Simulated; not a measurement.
# Metal on semiconductor: SiC/MoS2/MgB2, part 2 of 5

Aim: where the metal's Fermi level sits in the semiconductor's gap in SiC/MoS2/MgB2, and what the stack passes. The semiconductor is SiC zinc blende(111), undoped, with its far face capped by hydrogen, and the metal is MgB2 AlB2(0001), with MoS2 3R layers between them (two layers in the relaxed core). After relaxation the nearest pair at the metal is Mg–S at 2.47 Å, along the normal. The common net has a side of 3.097 Å, which strains the semiconductor by +0.0 %, the layer between by -2.3 % and the metal by +0.9 %, against typed lattice constants near PBE's. The first steps treat the bulk crystals alone.

PBE+D3(BJ) DFT, plane waves, PAW files (the session's first sound run).

So far: Starting point; The strained electrode, 6 atoms, electrode SiC zinc blende(111).

## 3. Layer spacing of the electrode, 3 atoms, electrode MgB2 AlB2(0001)

System of this step: MgB2. Symmetry: P6/mmm, No. 191, hexagonal system. The conventional cell has a = 3.097 Å, b = 3.097 Å, c = 3.508 Å, α = 90.00°, β = 90.00°, γ = 120.00°. Nearest to Mg lie 12 B at 2.50 Å. Nearest to B lie 3 B at 1.79 Å and 6 Mg at 2.50 Å. Farther neighbours are not listed.

The electrode is held to the junction's net and relaxed along the normal; its spacing is used for the ideal lead layers.

The input, input.yaml:

```yaml
crystal:
  lattice:
    - [3.097, 0.0, 0.0]
    - [-1.5485, 2.6820806755, 0.0]
    - [0.0, 0.0, 3.5082680782]
  atoms:
    - { symbol: Mg, position: [0.0, 0.0, 0.0] }
    - { symbol: B, position: [0.3333333333, 0.6666666667, 0.5] }
    - { symbol: B, position: [0.6666666667, 0.3333333333, 0.5] }
kpoints:
  mp_grid: { grid: [12, 12, 9] }
scf:
  occupations: { method: fermi_dirac, width: 0.1 }
  max_iter: 150
hamiltonian:
  xc: pbe
  dispersion: d3bj
relax:
  f_tol: 0.01
  max_steps: 40
  cell: { fix: [a, b, angles] }
```

On the command line:

```sh
$ dft run input.yaml --threads 4 --pin off --max-ram 16384MiB --backend cpu --events-out ev --progress --plain --runs-dir out
```

Numbers of over 12 decimals in the logs are rounded to 6 here.

Log:

```text
[...]
Crystal: 3 atoms, lattice volume = 29.141 Å³
Basis set: ecut = 420 eV, 563 PW (Γ), exchange–correlation on 48×48×48 points (8 copies of the dense FFT grid, shifted against one another)
Bands: 12, of which v1, the nominal top of the filled ones, is band 8 counted from 1 (7 counted from 0)
Symmetry: 24 space group operations
[...]
k-points: 95 of 1296
[...]
SCF iter   1: F=—  HF=-2236.874441 eV  |F-HF|=—  |Δ(HF+E_count)|=         —  Δρ=1.15e-3  dr2=2.32e-4  ethr=1.77e-3  ⟨swp⟩=5.0  Hψ=6020  notcnv=0
[...]
SCF iter   6: F=-2236.875291 eV  HF=-2236.875291 eV  |F-HF|=1.87e-8  |Δ(HF+E_count)|=   1.10e-7  Δρ=9.42e-6  dr2=1.14e-8  ethr=6.25e-10  ⟨swp⟩=4.0  Hψ=3737  notcnv=0
SCF 1 converged in 6 iterations: F = -2236.875291 eV  dr2 = 1.14e-8
[...]
relax step   1: F+E_penalty+E_count = -2236.87529131 eV  Δ(F+E_penalty+E_count) = +0.000e0 eV  max|allowed force component| = 1.881e-16 eV/Å  Δτ_max = 0.0000 Å  P = -6.620 GPa  Ω = 29.141 Å³  fix = [a, b, alpha, beta, gamma]  reactions: a -7.778, b -7.778 GPa  (6 SCF iters, dr2 threshold 1.00e-7 eV, accepted)
Crystal: 3 atoms, lattice volume = 28.700 Å³
[...]
SCF iter   4: F=-2236.882147 eV  HF=-2236.882147 eV  |F-HF|=1.22e-8  |Δ(HF+E_count)|=   3.56e-7  Δρ=1.66e-5  dr2=2.60e-8  ethr=1.87e-9  ⟨swp⟩=2.9  Hψ=4410  notcnv=0
SCF 2 converged in 4 iterations: F = -2236.882147 eV  dr2 = 2.60e-8
relax step   2: F+E_penalty+E_count = -2236.88214689 eV  Δ(F+E_penalty+E_count) = -6.856e-3 eV  max|allowed force component| = 4.040e-16 eV/Å  Δτ_max = 0.0000 Å  P = -5.081 GPa  Ω = 28.700 Å³  energy of the carried Pulay correction = +4.496e-4 eV  fix = [a, b, alpha, beta, gamma]  reactions: a -7.474, b -7.474 GPa  (4 SCF iters, dr2 threshold 3.00e-7 eV, accepted)
Crystal: 3 atoms, lattice volume = 28.667 Å³
[...]
SCF iter   2: F=-2236.882209 eV  HF=-2236.882209 eV  |F-HF|=1.41e-8  |Δ(HF+E_count)|=   7.03e-6  Δρ=3.29e-5  dr2=1.17e-7  ethr=1.36e-9  ⟨swp⟩=3.5  Hψ=4346  notcnv=0
SCF 3 converged in 2 iterations: F = -2236.882209 eV  dr2 = 1.17e-7
relax step   3: F+E_penalty+E_count = -2236.88220939 eV  Δ(F+E_penalty+E_count) = -6.249e-5 eV  max|allowed force component| = 4.348e-16 eV/Å  Δτ_max = 0.0000 Å  P = -4.963 GPa  Ω = 28.667 Å³  energy of the carried Pulay correction = +4.831e-4 eV  fix = [a, b, alpha, beta, gamma]  reactions: a -7.449, b -7.449 GPa  (2 SCF iters, dr2 threshold 2.18e-7 eV, accepted)
[...]
SCF iter   5: F=-2236.881771 eV  HF=-2236.881771 eV  |F-HF|=1.36e-12  |Δ(HF+E_count)|=  5.78e-11  Δρ=1.02e-7  dr2=1.18e-12  ethr=1.00e-12  ⟨swp⟩=5.0  Hψ=4320  notcnv=0
SCF 4 converged in 5 iterations: F = -2236.881771 eV  dr2 = 1.18e-12
relax step   4: F+E_penalty+E_count = -2236.88177100 eV  Δ(F+E_penalty+E_count) = +4.384e-4 eV  max|allowed force component| = 4.102e-16 eV/Å  Δτ_max = 0.0000 Å  P = -4.978 GPa  Ω = 28.667 Å³  fix = [a, b, alpha, beta, gamma]  reactions: a -7.456, b -7.456 GPa  stress off target by 2.19e-2 GPa on what of the cell is left free  SCF on the basis re-selected at this cell (its energy is not comparable with the rows above)  (5 SCF iters)
[...]
SCF converged after 5 iterations
Free energy (F): -2236.881771 eV
[...]
Internal energy: -2236.862102 eV  (E = F + TS)
E sigma→0 (E₀):  -2236.871937 eV
Entropy (-TS):   -0.019669 eV (-6.556 meV/atom)
Fermi energy:    9.309702 eV
[...]
--- Stress (GPa, compression-positive) ---
       -7.455680      -0.000000       0.000000
       -0.000000      -7.455680       0.000000
        0.000000       0.000000      -0.021902
  P = ⅓ Tr σ = -4.9778 GPa (-49.778 kbar)
--- Relaxed structure (3 steps of the walk, 3 accepted, 1 SCFs on fresh bases) ---
[...]
cell:  # Å, volume = 28.6671 Å³
    - [3.097000, 0, 0]
    - [-1.548500, 2.682081, 0]
    - [0, 0, 3.451209]
  atoms:
    - { symbol: Mg, position: [0, 0, 0] }
    - { symbol: B, position: [0.333333, 0.666667, 0.500000] }
    - { symbol: B, position: [0.666667, 0.333333, 0.500000] }
```

Elapsed: 1.5 s, on 4 threads of Intel Xeon Platinum 8488C (Sapphire Rapids), shared host; peak memory 0.39 GiB; 4.6 s of CPU time.

The steps of the relaxation:

```csv
step,energy less that of the first step (eV),largest force component (eV/Å),pressure (GPa),volume (Å³)
1,0.0000,0.0000,-6.62,29.14
2,-0.0069,0.0000,-5.08,28.70
3,-0.0069,0.0000,-4.96,28.67
4*,-0.0065,0.0000,-4.98,28.67
```

Relaxation steps marked * repeat the geometry before them on a plane-wave basis chosen anew for their cell, so energy and pressure can jump there.

Forces are held to the 24 operations that the run works with; a distortion that breaks them can't arise in this run.

```csv
"conventional cell, symmetrised",before,after,change
a (Å),3.097,3.097,-0.0 %
b (Å),3.097,3.097,-0.0 %
c (Å),3.508,3.451,-1.6 %
volume (Å³/atom),9.71,9.56,-1.6 %
```

Final coordinates:

```xyz
3
Lattice="3.0970 0.0000 0.0000 -1.5485 2.6821 0.0000 0.0000 0.0000 3.4512" Properties=species:S:1:pos:R:3 pbc="T T T"
Mg    0.0000    0.0000    0.0000
B     0.0000    1.7881    1.7256
B     1.5485    0.8940    1.7256
```

Numbers from this step:

- free energy: -2236.8818 eV
- Fermi energy: 9.310 eV
- pressure: -4.978 GPa

## 4. Relaxing the interfaces

System of this step: SiC/MoS2/MgB2. The cell holds 20 atoms: 3 C, 3 Si, 4 S, 2 Mo, 3 Mg, 4 B and 1 H. Cell: a = 3.097 Å, b = 3.097 Å, c = 43.760 Å, α = 90.0°, β = 90.0°, γ = 120.0°. Vacuum lies along c.

The bonds at the contact set its dipole, and with it the barrier heights, so the interface is relaxed first in a short slab. The dipole correction removes the field between the unlike outer faces.

The input, input.yaml:

```yaml
crystal:
  lattice:
    - [3.097, 0.0, 0.0]
    - [-1.5485, 2.6820806755, 0.0]
    - [0.0, 0.0, 43.7598206145]
  atoms:
    - { symbol: C, position: [0.0, 0.0, 0.1828161059] }
    - { symbol: Si, position: [0.33333333, 0.66666667, 0.1972635324] }
    - { symbol: C, position: [0.33333333, 0.66666667, 0.2406058119] }
    - { symbol: Si, position: [0.66666667, 0.33333333, 0.2550532384] }
    - { symbol: C, position: [0.66666667, 0.33333333, 0.2983955178] }
    - { symbol: Si, position: [0.0, 0.0, 0.3128429443] }
    - { symbol: S, position: [0.0, 0.0, 0.3791137827] }
    - { symbol: Mo, position: [0.66666667, 0.33333333, 0.4147629234] }
    - { symbol: S, position: [0.0, 0.0, 0.450412064] }
    - { symbol: S, position: [0.66666667, 0.33333333, 0.5192727973] }
    - { symbol: Mo, position: [0.33333333, 0.66666667, 0.5549219379] }
    - { symbol: S, position: [0.66666667, 0.33333333, 0.5905710786] }
    - { symbol: Mg, position: [0.66666667, 0.33333333, 0.656841917] }
    - { symbol: B, position: [0.0, 0.0, 0.6969274112] }
    - { symbol: B, position: [0.33333333, 0.66666667, 0.6969274112] }
    - { symbol: Mg, position: [0.66666667, 0.33333333, 0.7370129055] }
    - { symbol: B, position: [0.0, 0.0, 0.7770983998] }
    - { symbol: B, position: [0.33333333, 0.66666667, 0.7770983998] }
    - { symbol: Mg, position: [0.66666667, 0.33333333, 0.8171838941] }
    - { symbol: H, position: [0.0, 0.0, 0.1576788913] }
kpoints:
  mp_grid: { grid: [8, 8, 1] }
scf:
  occupations: { method: fermi_dirac, width: 0.1 }
  max_iter: 150
hamiltonian:
  xc: pbe
  dispersion: d3bj
efield:
  axis: 3
  dipole_correction: true
relax:
  f_tol: 0.04
  max_steps: 60
output:
  forces: true
```

Log:

```text
[...]
Crystal: 20 atoms, lattice volume = 363.487 Å³
Basis set: ecut = 420 eV, 7095 PW (Γ), exchange–correlation on 48×48×600 points (8 copies of the dense FFT grid, shifted against one another)
Bands: 80, of which v1, the nominal top of the filled ones, is band 60 counted from 1 (59 counted from 0)
Symmetry: 6 space group operations
[...]
k-points: 10 of 64 (time reversal used)
[...]
SCF iter   1: F=—  HF=-22602.887539 eV  |F-HF|=—  |Δ(HF+E_count)|=         —  Δρ=9.27e-3  dr2=3.19e1  ethr=1.77e-3  p=-0.127 e·Å  D=-6.33e-2 V/Å  ΔV_dip=2.77 eV  dr2_dipole=3.67e1  V_vac-E_F(+/−)=4.15/1.35 eV  ⟨swp⟩=8.2  Hψ=4080  notcnv=0  defer=2
efield: sawtooth ramp at fractional position 0.9374 (placed from the atoms, in the widest stretch of the axis that holds none; the zero of the levels goes with the place), width 0.1000; the density the first Hamiltonian is built on has a dipole p = -0.127 e·Å; the dipole correction subtracts the counter field D = -6.33e-2 V/Å, which shifts the + side's vacuum level by +2.77 eV against the − side's; the planar-averaged density in the ramp window peaks in size at 2.3e-4 e/Å³
[...]
SCF iter   2: F=—  HF=-22602.625340 eV  |F-HF|=—  |Δ(HF+E_count)|=   2.62e-1  Δρ=7.08e-3  dr2=1.79e1  ethr=1.77e-3  p=-0.079 e·Å  D=-3.93e-2 V/Å  ΔV_dip=1.72 eV  dr2_dipole=1.69e1  V_vac-E_F(+/−)=3.93/2.22 eV  ⟨swp⟩=2.9  Hψ=1134  notcnv=0  defer=42
[...]
SCF iter   9: F=-22602.493290 eV  HF=-22602.493327 eV  |F-HF|=3.65e-5  |Δ(HF+E_count)|=   7.89e-6  Δρ=2.55e-5  dr2=2.82e-5  ethr=3.36e-8  p=-0.063 e·Å  D=-3.13e-2 V/Å  ΔV_dip=1.37 eV  dr2_dipole=1.00e-5  V_vac-E_F(+/−)=4.15/2.78 eV  ⟨swp⟩=3.8  Hψ=2775  notcnv=0
WARN: efield: at this solve's end the planar-averaged density reaches 7.41e-5 e/Å³ inside the ramp window [0.9146, 0.0603] (bound 1e-5 e/Å³); the window's nearer edge stands 4.26 Å from this solve's nearest atom along the axis. Its work functions, free energy, forces, stress, dipole, levels and responses can be off, and this figure does not tell by how much. A short vacuum, a low `basis.ecutwfc` or `basis.ecutrho_ratio` and negative occupations (`scf.occupations.method`) can put density there. See the manual's quickstart, § The vacuum guard
SCF 1 converged in 9 iterations: F = -22602.493290 eV  dr2 = 2.82e-5
[...]
relax step   1: F+E_penalty+E_count = -22602.49329027 eV  Δ(F+E_penalty+E_count) = +0.000e0 eV  max|allowed force component| = 1.105e0 eV/Å  Δτ_max = 0.0000 Å  (9 SCF iters, dr2 threshold 4.00e-5 eV, accepted)
[...]
SCF iter   1: F=—  HF=-22602.936323 eV  |F-HF|=—  |Δ(HF+E_count)|=         —  Δρ=1.28e-2  dr2=3.31e0  ethr=2.82e-3  p=-0.063 e·Å  D=-3.13e-2 V/Å  ΔV_dip=1.37 eV  dr2_dipole=2.16e0  V_vac-E_F(+/−)=4.05/2.68 eV  ⟨swp⟩=1.0  Hψ=3248  notcnv=0  defer=26
efield: sawtooth ramp at fractional position 0.9374 (handed on by an earlier solve), width 0.1000; the density the first Hamiltonian is built on has a dipole p = -0.063 e·Å; the dipole correction subtracts the counter field D = -3.13e-2 V/Å, which shifts the + side's vacuum level by +1.37 eV against the − side's; the planar-averaged density in the ramp window peaks in size at 5.6e-5 e/Å³
[...]
SCF iter   2: F=—  HF=-22602.906338 eV  |F-HF|=—  |Δ(HF+E_count)|=   3.00e-2  Δρ=6.29e-3  dr2=5.90e-1  ethr=2.78e-3  p=-0.128 e·Å  D=-6.38e-2 V/Å  ΔV_dip=2.79 eV  dr2_dipole=1.46e-2  V_vac-E_F(+/−)=4.07/1.28 eV  ⟨swp⟩=3.7  Hψ=1822  notcnv=0  defer=39
[...]
SCF iter   8: F=-22602.786336 eV  HF=-22602.786371 eV  |F-HF|=3.44e-5  |Δ(HF+E_count)|=   7.46e-6  Δρ=4.52e-5  dr2=3.81e-5  ethr=6.41e-8  p=-0.078 e·Å  D=-3.88e-2 V/Å  ΔV_dip=1.70 eV  dr2_dipole=1.96e-6  V_vac-E_F(+/−)=4.09/2.40 eV  ⟨swp⟩=3.6  Hψ=2883  notcnv=0
[...]
SCF 2 converged in 8 iterations: F = -22602.786336 eV  dr2 = 3.81e-5
relax step   2: F+E_penalty+E_count = -22602.78633646 eV  Δ(F+E_penalty+E_count) = -2.930e-1 eV  max|allowed force component| = 5.035e-1 eV/Å  Δτ_max = 0.1994 Å  (8 SCF iters, dr2 threshold 7.62e-5 eV, accepted)
[...]
SCF iter   8: F=-22603.021669 eV  HF=-22603.021675 eV  |F-HF|=5.70e-6  |Δ(HF+E_count)|=   6.40e-7  Δρ=1.96e-5  dr2=6.29e-6  ethr=1.33e-8  p=-0.089 e·Å  D=-4.43e-2 V/Å  ΔV_dip=1.94 eV  dr2_dipole=4.45e-7  V_vac-E_F(+/−)=4.04/2.10 eV  ⟨swp⟩=5.0  Hψ=2593  notcnv=0
[...]
SCF 3 converged in 8 iterations: F = -22603.021669 eV  dr2 = 6.29e-6
relax step   3: F+E_penalty+E_count = -22603.02166911 eV  Δ(F+E_penalty+E_count) = -2.353e-1 eV  max|allowed force component| = 4.509e-1 eV/Å  Δτ_max = 0.1950 Å  (8 SCF iters, dr2 threshold 1.58e-5 eV, accepted)
[... from here on, the SCF cycles and remarks between the steps are left out ...]
relax step   4: F+E_penalty+E_count = -22602.99005536 eV  Δ(F+E_penalty+E_count) = +3.161e-2 eV  max|allowed force component| = 2.003e0 eV/Å  Δτ_max = 0.1949 Å  (7 SCF iters, dr2 threshold 4.23e-5 eV, rejected (line search))
relax step   5: F+E_penalty+E_count = -22603.10674231 eV  Δ(F+E_penalty+E_count) = -8.507e-2 eV  max|allowed force component| = 3.696e-1 eV/Å  Δτ_max = 0.0974 Å  (11 SCF iters, accepted)
relax step   6: F+E_penalty+E_count = -22603.14847299 eV  Δ(F+E_penalty+E_count) = -4.173e-2 eV  max|allowed force component| = 1.072e-1 eV/Å  Δτ_max = 0.0962 Å  (6 SCF iters, dr2 threshold 9.17e-5 eV, accepted)
relax step   7: F+E_penalty+E_count = -22603.17632108 eV  Δ(F+E_penalty+E_count) = -2.785e-2 eV  max|allowed force component| = 1.586e-1 eV/Å  Δτ_max = 0.1379 Å  (9 SCF iters, accepted)
relax step   8: F+E_penalty+E_count = -22603.21148830 eV  Δ(F+E_penalty+E_count) = -3.517e-2 eV  max|allowed force component| = 1.540e-1 eV/Å  Δτ_max = 0.1964 Å  (11 SCF iters, dr2 threshold 2.11e-6 eV, accepted)
relax step   9: F+E_penalty+E_count = -22603.21202412 eV  Δ(F+E_penalty+E_count) = -5.358e-4 eV  max|allowed force component| = 1.111e-1 eV/Å  Δτ_max = 0.1750 Å  (9 SCF iters, dr2 threshold 2.24e-5 eV, accepted)
relax step  10: F+E_penalty+E_count = -22603.21903056 eV  Δ(F+E_penalty+E_count) = -7.006e-3 eV  max|allowed force component| = 3.723e-2 eV/Å  Δτ_max = 0.0827 Å  (7 SCF iters, dr2 threshold 6.42e-6 eV, accepted)
[...]
SCF iter   4: F=-22603.219031 eV  HF=-22603.219031 eV  |F-HF|=8.26e-9  |Δ(HF+E_count)|=   1.08e-8  Δρ=1.07e-6  dr2=1.40e-8  ethr=8.40e-11  p=-0.092 e·Å  D=-4.56e-2 V/Å  ΔV_dip=1.99 eV  dr2_dipole=1.66e-9  V_vac-E_F(+/−)=4.03/2.04 eV  ⟨swp⟩=5.0  Hψ=2710  notcnv=0
[...]
SCF 11 converged in 4 iterations: F = -22603.219031 eV  dr2 = 1.40e-8
relax step  11: F+E_penalty+E_count = -22603.21903114 eV  Δ(F+E_penalty+E_count) = -5.746e-7 eV  max|allowed force component| = 3.721e-2 eV/Å  Δτ_max = 0.0000 Å  (4 SCF iters, accepted)
SCF converged after 4 iterations
Free energy (F): -22603.219031 eV
[...]
Internal energy: -22603.058479 eV  (E = F + TS)
E sigma→0 (E₀):  -22603.138755 eV
Entropy (-TS):   -0.160552 eV (-8.028 meV/atom)
Fermi energy:    6.555642 eV
Dipole field:    D = -0.045511 V/Å  (p = -0.091420 e·Å, saw-weighted, corrected)
Work function:   Φ+ = 4.0305 eV   Φ− = 2.0391 eV
Levels:          The Fermi level and band energies are counted from a zero that moves with the ramp; work functions are not
Vacuum region:   at the solve's end the planar-averaged density reaches 1.11e-5 e/Å³ inside the ramp window [0.9146, 0.0603] (bound 1e-5 e/Å³), and -3.79e-6 e/Å³ on another of its planes
[...]
--- Forces (eV/Å), atoms counted from 1 ---
  atom   1  C      0.00000000     0.00000000     0.00240027
  atom   2  Si     0.00000000    -0.00000000    -0.00183409
  atom   3  C     -0.00000000     0.00000000     0.01076307
  atom   4  Si     0.00000000    -0.00000000    -0.02156182
  atom   5  C     -0.00000000     0.00000000     0.03720390
  atom   6  Si     0.00000000    -0.00000000    -0.03030241
  atom   7  S     -0.00000000     0.00000000    -0.00040232
  atom   8  Mo    -0.00000000     0.00000000    -0.01857647
  atom   9  S     -0.00000000     0.00000000     0.03430915
  atom  10  S      0.00000000     0.00000000    -0.03209834
  atom  11  Mo    -0.00000000     0.00000000    -0.00124052
  atom  12  S     -0.00000000     0.00000000     0.01985792
  atom  13  Mg     0.00000000     0.00000000     0.00746900
  atom  14  B     -0.00000000     0.00000000    -0.00285621
  atom  15  B      0.00000000    -0.00000000    -0.00014127
  atom  16  Mg     0.00000000    -0.00000000    -0.00100419
  atom  17  B     -0.00000000     0.00000000     0.00140346
  atom  18  B      0.00000000    -0.00000000     0.00188876
  atom  19  Mg    -0.00000000     0.00000000    -0.00073186
  atom  20  H      0.00000000    -0.00000000    -0.00469266
  max |Σ_I F_I| component: 1.47e-4 eV/Å
--- Relaxed structure (11 steps of the walk, 10 accepted, 0 SCFs on fresh bases) ---
  F+E_penalty+E_count = -22603.21903114 eV   max|allowed force component| = 3.721e-2 eV/Å
  atoms:
    - { symbol: C, position: [-1.4236289950372844e-17, 2.405483221399807e-17, 0.199278] }
    - { symbol: Si, position: [0.333333, 0.666667, 0.212766] }
    - { symbol: C, position: [0.333333, 0.666667, 0.255948] }
    - { symbol: Si, position: [0.666667, 0.333333, 0.269786] }
    - { symbol: C, position: [0.666667, 0.333333, 0.313418] }
    - { symbol: Si, position: [-1.8602909097485374e-17, 2.4054832213998078e-17, 0.326521] }
    - { symbol: S, position: [-4.283967147675726e-17, 2.405483221399807e-17, 0.377342] }
    - { symbol: Mo, position: [0.666667, 0.333333, 0.415167] }
    - { symbol: S, position: [-3.834595474188275e-17, 2.405483221399807e-17, 0.451505] }
    - { symbol: S, position: [0.666667, 0.333333, 0.517707] }
    - { symbol: Mo, position: [0.333333, 0.666667, 0.554010] }
    - { symbol: S, position: [0.666667, 0.333333, 0.590979] }
    - { symbol: Mg, position: [0.666667, 0.333333, 0.647500] }
    - { symbol: B, position: [-6.232224886019929e-17, 2.405483221399807e-17, 0.682736] }
    - { symbol: B, position: [0.333333, 0.666667, 0.682699] }
    - { symbol: Mg, position: [0.666667, 0.333333, 0.721937] }
    - { symbol: B, position: [-6.601429359114807e-17, 2.405483221399807e-17, 0.760554] }
    - { symbol: B, position: [0.333333, 0.666667, 0.760573] }
    - { symbol: Mg, position: [0.666667, 0.333333, 0.798354] }
    - { symbol: H, position: [-1.44249470987198e-17, 2.405483221399807e-17, 0.174021] }
```

Wall time 57 s (4 threads); peak memory 1.1 GiB; 3.6 min of CPU time.

This run has no spin polarisation although its electron count is odd.

The steps of the relaxation:

```csv
step,energy less that of the first step (eV),largest force component (eV/Å)
1,0.0000,1.1045
2,-0.2930,0.5035
3,-0.5284,0.4509
4,-0.4968,2.0031
5,-0.6135,0.3696
6,-0.6552,0.1072
7,-0.6830,0.1586
8,-0.7182,0.1540
9,-0.7187,0.1111
10,-0.7257,0.0372
11,-0.7257,0.0372
```

Relaxation step 4 was tried and not accepted.

Forces are held to the 6 operations that the run works with; a distortion that breaks them can't arise in this run.

The atoms that moved most (Å):

```csv
atom,dx,dy,dz,length
Mg19,0.000,0.000,-0.824,0.824
B17,0.000,0.000,-0.724,0.724
B18,0.000,0.000,-0.723,0.723
C1,0.000,0.000,0.720,0.720
H20,0.000,0.000,0.715,0.715
Si2,0.000,0.000,0.678,0.678
C3,0.000,0.000,0.671,0.671
Mg16,0.000,0.000,-0.660,0.660
```

Numbers from this step:

```yaml
free_energy: -22603.2190 eV
fermi_energy: 6.556 eV
```

The largest force component on a free atom ends at 0.037 eV/Å. At one or more of this run's solves the program warned of density in the dipole ramp over its bound, where dipole, forces and levels can be off.

(Part 2 of 5 ends here.)

[Logs are printed without paths, hosts, clocks, repeated set-up lines and the standing remarks that a program may print on its own settings, such as how far it seeks lower states.]

[Hosts, paths, dates, database ids (printed as entryN), source tags and the programs' standing remarks are cut or masked in the printed files.]
